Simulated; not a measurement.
# Pb-Tl stack of (111) layers: lattice stability ahead of a resistivity run

The plan: relax Pb-Tl stack of (111) layers, check its phonons, and, if the lattice is stable, compute its Eliashberg function and ρ(T).

Main program and level: unnamed code; DFT PBEsol, scalar-relativistic, plane waves, PAW.

Report form: the programs' logs are mostly left out.

### Step 1. Set-up

The cell holds 2 atoms: 1 Pb and 1 Tl. Cell: a = 3.436 Å, b = 3.436 Å, c = 13.805 Å, α = 90.0°, β = 90.0°, γ = 120.0°. Vacuum lies along c.

### Step 2. A first look on a coarse mesh

A single point on a coarse mesh shows the starting pressure, whether the crystal is a metal and what a step costs.

input.yaml reads:

```yaml
crystal:
  lattice:
    - [3.43582, 0.0, 0.0]
    - [-1.71791, 2.97551, 0.0]
    - [0.0, 0.0, 13.80534]
  atoms:
    - { symbol: Pb, position: [0.0, 0.0, 0.39839663] }
    - { symbol: Tl, position: [0.33333333, 0.66666667, 0.60160337] }
  periodic: [true, true, false]
kpoints:
  mp_grid: { grid: [6, 6, 1] }
hamiltonian:
  xc: pbesol
scf:
  occupations: { method: gaussian, width: 0.1 }
output:
  forces: true
  stress: true
  eigenvalues: true
```

On the command line:

```console
> dft run input.yaml --threads 4 --pin off --max-ram 16384MiB --backend cpu --events-out ev --progress --plain --runs-dir out
```

Run time: 1.9 s. Hardware: 4 threads of Arm Neoverse V1, shared host; peak memory 0.49 GiB; 5.2 s of CPU time.

Numbers from this step:

```
metallic on mesh  : yes
gap on the k-mesh : 0 eV
```

### Step 3. Relaxation

The structure is brought to rest under this functional.

input.yaml, as its differences from that of step 2:

```diff
@@ -10,3 +10,3 @@
 kpoints:
-  mp_grid: { grid: [6, 6, 1] }
+  mp_grid: { grid: [12, 12, 1] }
 hamiltonian:
@@ -19 +19,6 @@
   eigenvalues: true
+relax:
+  adjacent_minimum: "off"
+  f_tol: 0.005
+  max_steps: 80
+  cell: { stress_2d_tol: 0.02 }
```

Wall time 21 s (4 threads); peak memory 0.6 GiB; 80 s of CPU time.

Step by step:

```csv
step,energy less that of the first step (eV),largest force component (eV/Å),volume (Å³)
1,0.0000,0.0278,300.67
2,-0.0304,0.0175,291.20
3,-0.0386,0.0226,280.04
4,-0.0398,0.0327,282.83
5,-0.0401,0.0022,283.14
6*,-0.0395,0.0021,283.14
```

Relaxation steps marked * repeat the geometry before them on a plane-wave basis chosen anew for their cell, so energy and pressure can jump there.

The run keeps the 6 symmetry operations that it works with, so distortions that break them were not tested.

```csv
cell as run,before,after,change
a (Å),3.436,3.334,-3.0 %
b (Å),3.436,3.334,-3.0 %
```

The atoms that moved most (Å, along periodic axes as changes of fractional coordinates times the final cell, across vacuum about the mean position):

```
atom     dx     dy      dz  length
 Pb1  0.000  0.000  -0.030   0.030
 Tl2  0.000  0.000   0.030   0.030
```

Final coordinates:

```xyz
2
Lattice="3.3341 0.0000 0.0000 -1.6671 2.8874 0.0000 0.0000 0.0000 29.4107" Properties=species:S:1:pos:R:3
Pb    0.0000    0.0000    5.4697
Tl    0.0000    1.9250    8.3356
```

The relaxation ends with a largest force component of 0.0021 eV/Å.

### Step 4. Tight relaxation

Residual forces and stress shift phonon frequencies, so the cell is relaxed again, with tight thresholds and the mesh and smearing of this input.

input.yaml reads:

```yaml
crystal:
  lattice:
    - [3.3341166968, 0.0, 0.0]
    - [-1.6670583484, 2.8874297586, 0.0]
    - [0.0, 0.0, 29.410676272]
  atoms:
    - { symbol: Pb, position: [0.0, 0.0, 0.1859774477] }
    - { symbol: Tl, position: [0.3333333333, 0.6666666667, 0.2834214833] }
  periodic: [true, true, false]
kpoints:
  mp_grid: { grid: [12, 12, 1] }
hamiltonian:
  xc: pbesol
scf:
  occupations: { method: methfessel_paxton, width: 0.2 }
output:
  forces: true
  stress: true
  eigenvalues: true
  write_density: true
  write_potential: true
  elf: true
  volumetric_format: npy
relax:
  adjacent_minimum: "off"
  f_tol: 0.001
  max_steps: 60
  cell: { stress_2d_tol: 0.002 }
```

Wall time 17 s (4 threads); peak memory 0.59 GiB.

Little changed from the start: no atom moved by 0.005 Å and no cell edge by 0.1 %.

Valence density in the ca plane at fractional y = 0.667, with atoms of Tl within 0.2 Å of it. It is the smooth field of the valence electrons, not physical close to the nuclei.

Ten steps, logarithmic in the rise over the least value, from '0' (0.0 e/Å³) to '9' (7.5 e/Å³), each cell a mean:
```
00000000000123454321122221100000000000000000
00000000000123454321112221100000000000000000
00000000000123443321223332100000000000000000
00000000000012333212346654210000000000000000
00000000000011222112468875310000000000000000
00000000000011121112479986410000000000000000
00000000000011222112479986310000000000000000
00000000000012222212357765210000000000000000
00000000000112343221234443100000000000000000
```
Columns run along c (16.0 Å, from fractional 0.00 to 0.54 of the cell), rows up along a (3.3 Å). Atoms in or near the plane, at fractional coordinates: Tl at (0.28, 0.33).

Electrostatic potential energy in the ca plane at fractional y = 0.667, with atoms of Tl within 0.2 Å of it. With pseudopotentials it is smooth inside the atoms' cores, unlike the true potential.

Ten even steps from '0' (-44 eV) to '9' (0 eV), each cell a mean:
```
99999999999987546899999899999999999999999999
99999999999987545899999999999999999999999999
99999999999998767899988789999999999999999999
99999999999998888999863247999999999999999999
99999999999999999999720003899999999999999999
99999999999999999998600001799999999999999999
99999999999999999998610002799999999999999999
99999999999999888999840015899999999999999999
99999999999998777899986678999999999999999999
```
Columns run along c (16.0 Å, from fractional 0.00 to 0.54 of the cell; values clipped at the 3rd and 97th percentile), rows up along a (3.3 Å). Atoms in or near the plane, at fractional coordinates: Tl at (0.28, 0.33).

ELF in the ca plane at fractional y = 0.667, with atoms of Tl within 0.2 Å of it. It is the smooth field of the valence electrons, not physical close to the nuclei.

Ten even steps from '0' (0.00) to '9' (0.41), each cell a mean:
```
00000000135899998764455665431000000000000000
00000000136899999865444554321000000000000000
00000000125799998764567777642100000000000000
00000000013578877654689999985210000000000000
00000000012356666545794369997410000000000000
00000000011244555545870029998520000000000000
00000000012345555545882039998420000000000000
00000000012467776645797689996310000000000000
00000000124688888754578998863100000000000000
```
Columns run along c (16.0 Å, from fractional 0.00 to 0.54 of the cell), rows up along a (3.3 Å). Atoms in or near the plane, at fractional coordinates: Tl at (0.28, 0.33).

### Step 5. Phonons by linear response: q 2×2×1, k 6×6×1

Before any scattering is computed, the phonons show whether the structure is a minimum.

input.yaml reads:

```yaml
crystal:
  lattice:
    - [3.3316183338, 0.0, 0.0]
    - [-1.6658091669, 2.8852661127, 0.0]
    - [0.0, 0.0, 29.410676272]
  atoms:
    - { symbol: Pb, position: [0.0, 0.0, 0.1858634493] }
    - { symbol: Tl, position: [0.3333333333, 0.6666666667, 0.2835354817] }
  periodic: [true, true, false]
kpoints:
  mp_grid: { grid: [6, 6, 1] }
hamiltonian:
  xc: pbesol
scf:
  occupations: { method: methfessel_paxton, width: 0.2 }
output:
  eigenvalues: true
phonons:
  method: dfpt
  qmesh: [2, 2, 1]
  temperatures: { t_max: 1000, t_step: 50 }
  qpath:
    path:
      - [0.0, 0.0, 0.0]
      - [0.5, 0.0, 0.0]
      - [0.33333333, 0.33333333, 0.0]
      - [0.0, 0.0, 0.0]
    npoints: 10
```

It took 23 s on 4 threads; peak memory 0.91 GiB; 84 s of CPU time.

Numbers from this step:

```yaml
share_of_imaginary_modes_in_the_plain_interpolation_between_solved_wavevectors: 0.1801
highest_frequency_solved_or_plainly_interpolated: 91.53 cm⁻¹
```

Solved on the 2×2×1 mesh alone; all other wavevectors are interpolated. Phonon branches along the path, in cm⁻¹:

| point | branch 1 | branch 2 | branch 3 | branch 4 | branch 5 | branch 6 |
| --- | --- | --- | --- | --- | --- | --- |
| Γ | 0 | 0 | 0 | 16 | 16 | 72 |
| halfway | -28 | -2 | 31 | 49 | 64 | 68 |
| M | -38 | 17 | 40 | 40 | 79 | 92 |
| halfway | -17 | 12 | 40 | 54 | 73 | 87 |
| K | 8 | 29 | 47 | 62 | 74 | 76 |
| halfway | -22 | 8 | 34 | 53 | 64 | 70 |
| Γ | 0 | 0 | 0 | 16 | 16 | 72 |

Lowest modes at the softest wavevector of the mesh. The modes at q = (0.500, 0.000, 0.000) (shares of kinetic energy by element, %) (negative means imaginary):

```csv
mode,frequency (cm⁻¹),Pb %,Tl %
1,-37.9,4,96
2,16.7,3,97
3,40.2,90,10
4,40.2,96,4
5,79.2,25,75
6,91.5,82,18
```

Displacements in mode 1 (-37.9 cm⁻¹), the largest set to 1, in the home cell:
```
Pb1 -0.12  0.20  0.00
Tl2 -0.58  1.00  0.00
```

Displacements in mode 6 (91.5 cm⁻¹), the largest set to 1, in the home cell:
```
Pb1  1.00  0.58 -0.09
Tl2  0.47  0.27 -0.09
```

Among the solved wavevectors the lowest mode, translations apart, is -37.9 cm⁻¹, imaginary.

### Step 6. Phonons: q 3×3×1, k 9×9×1

An imaginary mode on so few k-points may come from the sampling, so the phonons are repeated with another q and k mesh.

input.yaml, as its differences from that of step 5:

```diff
@@ -10,3 +10,3 @@
 kpoints:
-  mp_grid: { grid: [6, 6, 1] }
+  mp_grid: { grid: [9, 9, 1] }
 hamiltonian:
@@ -19,3 +19,3 @@
   method: dfpt
-  qmesh: [2, 2, 1]
+  qmesh: [3, 3, 1]
   temperatures: { t_max: 1000, t_step: 50 }
```

It took 67 s on 4 threads; peak memory 1.1 GiB; 4.2 min of CPU time.

This step gave:

| Item | Value |
| --- | --- |
| zero point energy | 0.01869 eV/cell |
| share of imaginary modes in the plain interpolation between solved wavevectors | 0.0055 |
| highest frequency, solved or plainly interpolated | 96.5 cm⁻¹ |

Solved on the 3×3×1 mesh alone; all other wavevectors are interpolated. Phonon branches along the path, in cm⁻¹:

```
  point  branch 1  branch 2  branch 3  branch 4  branch 5  branch 6
      Γ         0         0         0        22        22        74
halfway        15        27        42        58        64        71
      M        29        30        49        54        78        96
halfway        26        36        47        64        75        93
      K        30        32        49        69        82        83
halfway        15        34        47        61        64        75
      Γ         0         0         0        22        22        74
```

Lowest modes at the softest wavevector of the mesh. The modes at q = (0.333, -0.333, 0.000) (shares of kinetic energy by element, %):

```
mode  frequency (cm⁻¹)  Pb %  Tl %
   1              20.7    46    54
   2              30.2    12    88
   3              48.1    88    12
   4              57.9    53    47
   5              69.7     5    95
   6              84.3    95     5
```

Displacements in mode 1 (20.7 cm⁻¹), the largest set to 1, in the home cell (x, y, z of the real part, then of the imaginary part):
```
Pb1 -0.09  0.05  0.88  0.05 -0.03  0.28
Tl2 -0.08  0.05  0.97 -0.10  0.06 -0.26
```

Displacements in mode 6 (84.3 cm⁻¹), the largest set to 1, in the home cell (x, y, z of the real part, then of the imaginary part):
```
Pb1  1.00 -0.58  0.05 -0.02  0.01 -0.06
Tl2  0.15 -0.09  0.15  0.08 -0.05  0.08
```

Phonopy on the run's constants, 19x19x1 mesh, Gaussian sigma 2.0 cm⁻¹. Modes against wavenumber; read off at these points; values in 1/cm⁻¹/cell:

```
wavenumber (cm⁻¹)       Pb       Tl
            -10.0   2.6e-5   2.6e-5
             -5.0  0.00284  0.00310
              0.0  0.00295  0.00312
              5.0  0.00564  0.00609
             10.0   0.0108   0.0120
             15.0   0.0189   0.0226
             20.0   0.0248   0.0356
             25.0   0.0337   0.0605
             30.0   0.0210   0.0667
             35.0   0.0182   0.0893
             40.0   0.0169   0.0256
             45.0   0.0328   0.0123
             50.0   0.0736   0.0366
             55.0   0.0674   0.0302
             60.0   0.0491   0.0270
             65.0   0.0276   0.0289
             70.0   0.0327   0.0608
             73.5   0.0316   0.0727
             75.0   0.0283   0.0670
             80.0   0.0209  0.00902
             85.0   0.0339  0.00130
             88.9   0.0513  0.00177
             90.0   0.0492  0.00169
             95.0   0.0298   9.9e-4
            100.0  0.00154   5.1e-5
            105.0        0        0
```

No LO-TO term; unit eigenvectors of the mass-weighted matrix. Modes at Γ, with each element's share of the kinetic energy:

| mode | frequency (cm⁻¹) | symmetry | Pb % | Tl % |
| --- | --- | --- | --- | --- |
| 1 | 0.0 | unnamed | 50 | 50 |
| 2 | 0.0 | unnamed | 50 | 50 |
| 3 | 0.0 | unnamed | 50 | 50 |
| 4 | 21.8 | E | 50 | 50 |
| 5 | 21.8 | E | 50 | 50 |
| 6 | 73.8 | A1 | 50 | 50 |

Displacements in mode 4 (21.8 cm⁻¹), the largest set to 1:
```
Pb1 -0.99  0.00  0.00
Tl2  1.00  0.00  0.00
```

Displacements in mode 6 (73.8 cm⁻¹), the largest set to 1:
```
Pb1  0.00  0.00 -0.99
Tl2  0.00  0.00  1.00
```

Among the solved wavevectors the lowest mode, translations apart, is 20.7 cm⁻¹, so these are real on this k mesh. This mesh lacks the wavevector at which the coarser one was unstable.

### Step 7. Coupling and resistivity: q 3×3×1, k 9×9×1, scattering 12×12×1

Phonons, couplings and the Boltzmann equation in one run.

input.yaml, as its differences from that of step 6:

```diff
@@ -28 +28,4 @@
     npoints: 10
+  electrical_resistivity:
+    mesh: [12, 12, 1]
+    temperatures: [20.0, 50.0, 77.0, 100.0, 150.0, 200.0, 300.0, 400.0, 600.0, 800.0]
```

Elapsed: 2.2 min, on 4 threads; peak memory 2.8 GiB.

The run ended with an error.

The program's message: “electrical resistivity: the phonon self-energy gives or leaves a mode of imaginary frequency on the scattering mesh, on its own coarse k mesh or nearer the zone's centre than that mesh's first points: …”

The self-energy step leaves a mode imaginary somewhere between the solved wavevectors, and the run stops; that can be an artefact of the interpolation at long waves.

### Step 8. Coupling and resistivity: q 6×6×1, k 12×12×1, scattering 24×24×1

The next rung changes the q mesh, which sets the reach of the force constants and couplings; the k mesh of the density and its response; the scattering mesh, which samples the Fermi surface.

input.yaml, as its differences from that of step 7:

```diff
@@ -10,3 +10,3 @@
 kpoints:
-  mp_grid: { grid: [9, 9, 1] }
+  mp_grid: { grid: [12, 12, 1] }
 hamiltonian:
@@ -19,3 +19,3 @@
   method: dfpt
-  qmesh: [3, 3, 1]
+  qmesh: [6, 6, 1]
   temperatures: { t_max: 1000, t_step: 50 }
@@ -29,3 +29,3 @@
   electrical_resistivity:
-    mesh: [12, 12, 1]
+    mesh: [24, 24, 1]
     temperatures: [20.0, 50.0, 77.0, 100.0, 150.0, 200.0, 300.0, 400.0, 600.0, 800.0]
```

It took 6.4 min on 4 threads; peak memory 2 GiB.

The run ended with an error.

The program's message: “electrical resistivity: the mode of lowest frequency at the wavevector [0.1667, 0.1667, 0.0000] is imaginary, -13.53 cm⁻¹ (written negative): the force constants describe an unstable lattice; relax th …”

The run stops because a mode is imaginary on the scattering mesh, where no scattering rate is defined; denser k meshes, other smearings and, between solved wavevectors, finer q meshes show whether the instability is real.

### Step 9. What came out

- lowest mode solved in a later run, q 6×6×1, k 12×12×1, scattering 24×24×1: 13.5i cm⁻¹
- phonon run of the rows without a label of their own: PBEsol, q 3×3×1, k 9×9×1
- softest mode on the q mesh: 20.7 cm⁻¹ at q = (0.333, -0.333, 0)
- highest frequency, solved or plainly interpolated: 96.5 cm⁻¹

What this shows: The two phonon runs disagree on stability; they sample different wavevectors on different k meshes. Spin–orbit coupling, left out here, matters for Pb and Tl. The structure was built by hand as an ordered model, and its stability against other phases was not tested.

[Logs are printed without paths, hosts, clocks, repeated set-up lines and the standing remarks that a program may print on its own settings, such as how far it seeks lower states.]

[Hosts, paths, dates, database ids (printed as entryN), source tags and the programs' standing remarks are cut or masked in the printed files.]
